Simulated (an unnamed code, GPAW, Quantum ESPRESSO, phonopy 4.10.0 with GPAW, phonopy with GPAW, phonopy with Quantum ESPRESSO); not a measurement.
# Sr3Cd (Pm-3m): frozen phonons in the unit cell, part 2 of 2

Is this structure of Sr3Cd (Pm-3m) stable at the zone centre, and do the programs agree?

Quantum ESPRESSO 7.5; DFT PBE, scalar-relativistic, plane waves, PseudoDojo norm-conserving pseudopotentials (first level; the others are named where they enter).

So far. Step 6 (The level's own cell, GPAW PBE): Little changed from the start: no atom moved by 0.005 Å and no cell edge by 0.1 %. Step 7 (Displaced cells, GPAW PBE (own cell)): The largest force components lie between 0.0079 and 0.052 eV/Å.

The structure was built from a prototype and need not be the compound's stable phase.

## 8. From forces to phonons, GPAW PBE (own cell)

Level of this step: DFT PBE, scalar-relativistic, plane waves, GPAW PAW setups (phonopy 4.10.0 with GPAW).

phonons.py

```python
import numpy as np
import phonopy

ph = phonopy.load('phonopy_disp.yaml', produce_fc=False, is_nac=False)
f = np.load('forces.npy')
ph.forces = f - f.mean(axis=1, keepdims=True)
ph.produce_force_constants()
ph.symmetrize_force_constants()
ph.run_qpoints([[0, 0, 0]])
print('THz', np.round(ph.qpoints.frequencies[0], 3))
ph.set_irreps([0, 0, 0], degeneracy_tolerance=0.05)
ph.show_irreps()
```

On the command line:

```sh
$ python phonons.py
```

Output:

```text
THz [-0.    -0.     0.     1.043  1.043  1.043  1.823  1.823  1.823  3.82
  3.82   3.82 ]

-------------------------------
  Irreducible representations
-------------------------------
q-point: [0. 0. 0.]
Point group: m-3m
Point group at q-point: m-3m

Original rotation matrices:

     1         2         3         4         5         6
 --------  --------  --------  --------  --------  --------
  1  0  0  -1  0  0   0 -1  0   0  1  0  -1  0  0   1  0  0
  0  1  0   0 -1  0   1  0  0  -1  0  0   0 -1  0   0  1  0
  0  0  1   0  0 -1   0  0  1   0  0 -1   0  0  1   0  0 -1

     7         8         9        10        11        12
 --------  --------  --------  --------  --------  --------
  0  1  0   0 -1  0   1  0  0  -1  0  0   0 -1  0   0  1  0
 -1  0  0   1  0  0   0 -1  0   0  1  0  -1  0  0   1  0  0
  0  0  1   0  0 -1   0  0 -1   0  0  1   0  0 -1   0  0  1

    13        14        15        16        17        18
 --------  --------  --------  --------  --------  --------
 -1  0  0   1  0  0   0  1  0   0 -1  0   0  0  1   0  0 -1
  0  1  0   0 -1  0   1  0  0  -1  0  0   1  0  0  -1  0  0
  0  0 -1   0  0  1   0  0 -1   0  0  1   0  1  0   0 -1  0

    19        20        21        22        23        24
 --------  --------  --------  --------  --------  --------
  0  0  1   0  0 -1   0  0  1   0  0 -1   0  0  1   0  0 -1
  0 -1  0   0  1  0  -1  0  0   1  0  0   0  1  0   0 -1  0
  1  0  0  -1  0  0   0 -1  0   0  1  0  -1  0  0   1  0  0

    25        26        27        28        29        30
 --------  --------  --------  --------  --------  --------
  0  0 -1   0  0  1   0  0 -1   0  0  1   0  0 -1   0  0  1
  1  0  0  -1  0  0   0 -1  0   0  1  0  -1  0  0   1  0  0
  0 -1  0   0  1  0  -1  0  0   1  0  0   0  1  0   0 -1  0

    31        32        33        34        35        36
 --------  --------  --------  --------  --------  --------
  0  0 -1   0  0  1   0  1  0   0 -1  0   1  0  0  -1  0  0
[...]
37        38        39        40        41        42
 --------  --------  --------  --------  --------  --------
[...]
43        44        45        46        47        48
 --------  --------  --------  --------  --------  --------
[...]
Transformation matrix:

 1.000  0.000  0.000
 0.000  1.000  0.000
 0.000  0.000  1.000

Rotation matrices after transformation matrix:

     E         i        C4        S4       C4^2       sgh
 --------  --------  --------  --------  --------  --------
[...]
C4        S4       C4^2       sgh       C2        sgd
 --------  --------  --------  --------  --------  --------
[...]
C4^2       sgh       C2        sgd       C3        S6
 --------  --------  --------  --------  --------  --------
[...]
C2        sgd       C3        S6        C4        S4
 --------  --------  --------  --------  --------  --------
[...]
C3        S6        C2        sgd       C3        S6
 --------  --------  --------  --------  --------  --------
[...]
C4        S4        C3        S6        C4        S4
 --------  --------  --------  --------  --------  --------
[...]
0  1  0   0 -1  0   0  0  1   0  0 -1   0  0  1   0  0 -1
  1  0  0  -1  0  0   1  0  0  -1  0  0   0 -1  0   0  1  0

    C3        S6        C2        sgd       C3        S6
 --------  --------  --------  --------  --------  --------
  0 -1  0   0  1  0  -1  0  0   1  0  0   0 -1  0   0  1  0
  0  0  1   0  0 -1   0  0  1   0  0 -1   0  0 -1   0  0  1
 -1  0  0   1  0  0   0  1  0   0 -1  0   1  0  0  -1  0  0

    C2        sgd       C3        S6        C4        S4
 --------  --------  --------  --------  --------  --------
 -1  0  0   1  0  0   0  1  0   0 -1  0   1  0  0  -1  0  0
  0  0 -1   0  0  1   0  0 -1   0  0  1   0  0 -1   0  0  1
  0 -1  0   0  1  0  -1  0  0   1  0  0   0  1  0   0 -1  0

Character table:

  1 (  -0.000): T1u
    ( 3,   0.0) ( 3, 180.0) ( 1,   0.0) ( 1, 180.0) ( 1, 180.0) ( 1,   0.0)
    ( 1,   0.0) ( 1, 180.0) ( 1, 180.0) ( 1,   0.0) ( 1, 180.0) ( 1,   0.0)
    ( 1, 180.0) ( 1,   0.0) ( 1, 180.0) ( 1,   0.0) ( 0,   0.0) ( 0,   0.0)
    ( 1, 180.0) ( 1,   0.0) ( 0,   0.0) ( 0,   0.0) ( 1,   0.0) ( 1, 180.0)
    ( 0,   0.0) ( 0,   0.0) ( 1, 180.0) ( 1,   0.0) ( 0,   0.0) ( 0,   0.0)
    ( 1,   0.0) ( 1, 180.0) ( 0,   0.0) ( 0,   0.0) ( 1,   0.0) ( 1, 180.0)
    ( 0,   0.0) ( 0,   0.0) ( 1, 180.0) ( 1,   0.0) ( 0,   0.0) ( 0,   0.0)
    ( 1, 180.0) ( 1,   0.0) ( 0,   0.0) ( 0,   0.0) ( 1,   0.0) ( 1, 180.0)

  4 (   1.043): T1u
    ( 3,   0.0) ( 3, 180.0) ( 1,   0.0) ( 1, 180.0) ( 1, 180.0) ( 1,   0.0)
    ( 1,   0.0) ( 1, 180.0) ( 1, 180.0) ( 1,   0.0) ( 1, 180.0) ( 1,   0.0)
    ( 1, 180.0) ( 1,   0.0) ( 1, 180.0) ( 1,   0.0) ( 0,   0.0) ( 0,   0.0)
    ( 1, 180.0) ( 1,   0.0) ( 0,   0.0) ( 0,   0.0) ( 1,   0.0) ( 1, 180.0)
    ( 0,   0.0) ( 0,   0.0) ( 1, 180.0) ( 1,   0.0) ( 0,   0.0) ( 0,   0.0)
    ( 1,   0.0) ( 1, 180.0) ( 0,   0.0) ( 0,   0.0) ( 1,   0.0) ( 1, 180.0)
    ( 0,   0.0) ( 0,   0.0) ( 1, 180.0) ( 1,   0.0) ( 0,   0.0) ( 0,   0.0)
    ( 1, 180.0) ( 1,   0.0) ( 0,   0.0) ( 0,   0.0) ( 1,   0.0) ( 1, 180.0)

  7 (   1.823): T2u
[...]
10 (   3.820): T1u
    ( 3,   0.0) ( 3, 180.0) ( 1,   0.0) ( 1, 180.0) ( 1, 180.0) ( 1,   0.0)
    ( 1,   0.0) ( 1, 180.0) ( 1, 180.0) ( 1,   0.0) ( 1, 180.0) ( 1,   0.0)
    ( 1, 180.0) ( 1,   0.0) ( 1, 180.0) ( 1,   0.0) ( 0,   0.0) ( 0,   0.0)
    ( 1, 180.0) ( 1,   0.0) ( 0,   0.0) ( 0,   0.0) ( 1,   0.0) ( 1, 180.0)
    ( 0,   0.0) ( 0,   0.0) ( 1, 180.0) ( 1,   0.0) ( 0,   0.0) ( 0,   0.0)
    ( 1,   0.0) ( 1, 180.0) ( 0,   0.0) ( 0,   0.0) ( 1,   0.0) ( 1, 180.0)
    ( 0,   0.0) ( 0,   0.0) ( 1, 180.0) ( 1,   0.0) ( 0,   0.0) ( 0,   0.0)
    ( 1, 180.0) ( 1,   0.0) ( 0,   0.0) ( 0,   0.0) ( 1,   0.0) ( 1, 180.0)
```

Worked out from the results:

```
highest optical zone-centre mode (no LO-TO term) : 127.4 cm⁻¹
lowest optical zone-centre mode                  : 34.8 cm⁻¹
```

No LO-TO term; unit eigenvectors of the mass-weighted matrix. The modes at Γ (shares of kinetic energy by element, %):

| mode | frequency (cm⁻¹) | symmetry | Cd % | Sr % |
| --- | --- | --- | --- | --- |
| 1 | 0.0 | T1u | 30 | 70 |
| 2 | 0.0 | T1u | 30 | 70 |
| 3 | 0.0 | T1u | 30 | 70 |
| 4 | 34.8 | T1u | 70 | 30 |
| 5 | 34.8 | T1u | 70 | 30 |
| 6 | 34.8 | T1u | 70 | 30 |
| 7 | 60.8 | T2u | 0 | 100 |
| 8 | 60.8 | T2u | 0 | 100 |
| 9 | 60.8 | T2u | 0 | 100 |
| 10 | 127.4 | T1u | 0 | 100 |
| 11 | 127.4 | T1u | 0 | 100 |
| 12 | 127.4 | T1u | 0 | 100 |

The highest optical mode goes from 127.2 cm⁻¹ in the first level to 127.4 cm⁻¹, in a cell 0.3 % larger.

## 9. Side by side: Quantum ESPRESSO PBE PseudoDojo 94 (own cell) and GPAW PBE 500 (own cell)

Modes are matched by rank at each shared wavevector, so modes of unlike symmetry can be paired where their order differs.

Numbers from this step:

```yaml
root_mean_square_difference: 0.13 cm⁻¹
largest_difference: 0.2 cm⁻¹
```

Mode numbers are those of the first run; the acoustic modes at Γ are left out. Frequencies side by side, by row:

| q (reciprocal lattice) | mode | Quantum ESPRESSO PBE PseudoDojo 94 (own cell) (cm⁻¹) | GPAW PBE 500 (own cell) (cm⁻¹) |
| --- | --- | --- | --- |
| 0 0 0 | 4 | 34.71 | 34.8 |
| 0 0 0 | 5 | 34.71 | 34.8 |
| 0 0 0 | 6 | 34.71 | 34.8 |
| 0 0 0 | 7 | 60.72 | 60.8 |
| 0 0 0 | 8 | 60.72 | 60.8 |
| 0 0 0 | 9 | 60.72 | 60.8 |
| 0 0 0 | 10 | 127.2 | 127.4 |
| 0 0 0 | 11 | 127.2 | 127.4 |
| 0 0 0 | 12 | 127.2 | 127.4 |

The largest difference on the solved modes is 0.20 cm⁻¹, 0.16 % of the first level's highest frequency.

## 10. Forces on displaced atoms, GPAW PBE szp(dzp)

Atomic orbitals (szp(dzp)) on a grid make a smaller and less complete basis than plane waves.

This step: DFT PBE, scalar-relativistic, numerical atomic orbitals (szp(dzp)), GPAW PAW setups (GPAW 26.7.0).

forces.py

```python
import os
import numpy as np
from ase.io import read, write
from gpaw import GPAW, FermiDirac
from glob import glob
from ase.parallel import parprint, world

def calculator(label):
    return GPAW(mode='lcao', basis='szp(dzp)', h=0.14, xc='PBE', kpts={'size': (8, 8, 8), 'gamma': True},
                occupations=FermiDirac(0.1), convergence={'density': 1e-7}, maxiter=200, txt=label + '.txt')

forces = []
for name in sorted(glob('POSCAR-*')):
    atoms = read(name, format='vasp')
    atoms.calc = calculator(name.replace('POSCAR', 'disp'))
    forces.append(atoms.get_forces())
    parprint(name, 'energy', round(atoms.get_potential_energy(), 6), 'eV  largest force', round(float(abs(forces[-1]).max()), 5), 'eV/A', flush=True)
if world.rank == 0:
    np.save('forces.npy', np.array(forces))
```

POSCAR

```
Cd Sr
 1.0000000000000000
     5.5612539000000023    0.0000000000000000    0.0000000000000000
     0.0000000000000000    5.5612539000000023    0.0000000000000000
     0.0000000000000000    0.0000000000000000    5.5612539000000023
 Cd  Sr 
   1   3
Direct
  0.0000000000000000  0.0000000000000000  0.0000000000000000
  0.0000000000000000  0.4999999999999999  0.4999999999999999
  0.4999999999999999  0.0000000000000000  0.4999999999999999
  0.4999999999999999  0.4999999999999999  0.0000000000000000
```

displace.py

```python
import phonopy
from phonopy.interface.calculator import read_crystal_structure, write_supercells_with_displacements

cell, info = read_crystal_structure('POSCAR', interface_mode='vasp')
ph = phonopy.Phonopy(cell, supercell_matrix=[1, 1, 1], primitive_matrix='P')
ph.generate_displacements(distance=0.02)
write_supercells_with_displacements('vasp', ph.supercell, ph.supercells_with_displacements)
ph.save('phonopy_disp.yaml')
print(len(ph.supercells_with_displacements), 'displaced supercells of', len(ph.supercell), 'atoms')
```

On the command line:

```sh
$ python displace.py
$ mpirun -n 4 gpaw python forces.py
```

Output:

```text
POSCAR-001 energy -5.05876 eV  largest force 0.00792 eV/A
```

The run was cut off at its time limit.

The time allotted to this level ran out, so this level gives no phonons.

## 11. All levels side by side

Results are set side by side.

Optical modes at the zone centre, no LO-TO term. Levels:

| level | volume (Å³/atom) | highest (cm⁻¹) | median (cm⁻¹) | lowest optical (cm⁻¹) | imaginary modes |
| --- | --- | --- | --- | --- | --- |
| Quantum ESPRESSO PBE PseudoDojo 94 (own cell) | 43 | 127.2 | 60.7 | 34.7 | 0 |
| GPAW PBE 500 (own cell) | 43.12 | 127.4 | 60.8 | 34.8 | 0 |

The highest mode spans 127.2 to 127.4 cm⁻¹ over the rows.

## 12. What came out

```yaml
space_group_after_relaxation: Pm-3m
highest_and_lowest_optical_mode_quantum_espresso_pbe_pseudodojo_94_own_cell: 127 and 35 cm⁻¹
highest_and_lowest_optical_mode_gpaw_pbe_500_own_cell: 127 and 35 cm⁻¹
highest_optical_zone_centre_mode_no_lo_to_term_first_level: 127.2 cm⁻¹
```

With Quantum ESPRESSO PBE the optical modes of Sr3Cd at the zone centre run from 35 to 127 cm⁻¹, so it is stable at Γ. Each in its own relaxed cell, GPAW PBE 500 misses Quantum ESPRESSO PBE PseudoDojo 94 by 0.10 % of its highest frequency (root mean square). Where modes are paired by rank, a crossing of modes can hide larger changes than these shares show. No phonons were obtained from GPAW PBE szp(dzp). No row of the table has an imaginary mode at the zone centre; other wavevectors were not solved. These are harmonic frequencies at zero temperature: anharmonic shifts and linewidths and thermal expansion are left out. In a metal the frequencies hang on the k mesh and the smearing, most of all near Kohn anomalies. The structure is a hypothetical one, built on a prototype. The electrons are smeared by 0.1 eV in the forces, which acts like an electron temperature; in a metal or semimetal, modes can move by several per cent with it and with the k mesh.

[Host names and launcher messages were left out of these logs when they were recorded.]

[Logs are printed without paths, hosts, clocks, repeated set-up lines and the standing remarks that a program may print on its own settings, such as how far it seeks lower states.]

[Hosts, paths, dates, database ids (printed as entryN), source tags and the programs' standing remarks are cut or masked in the printed files.]
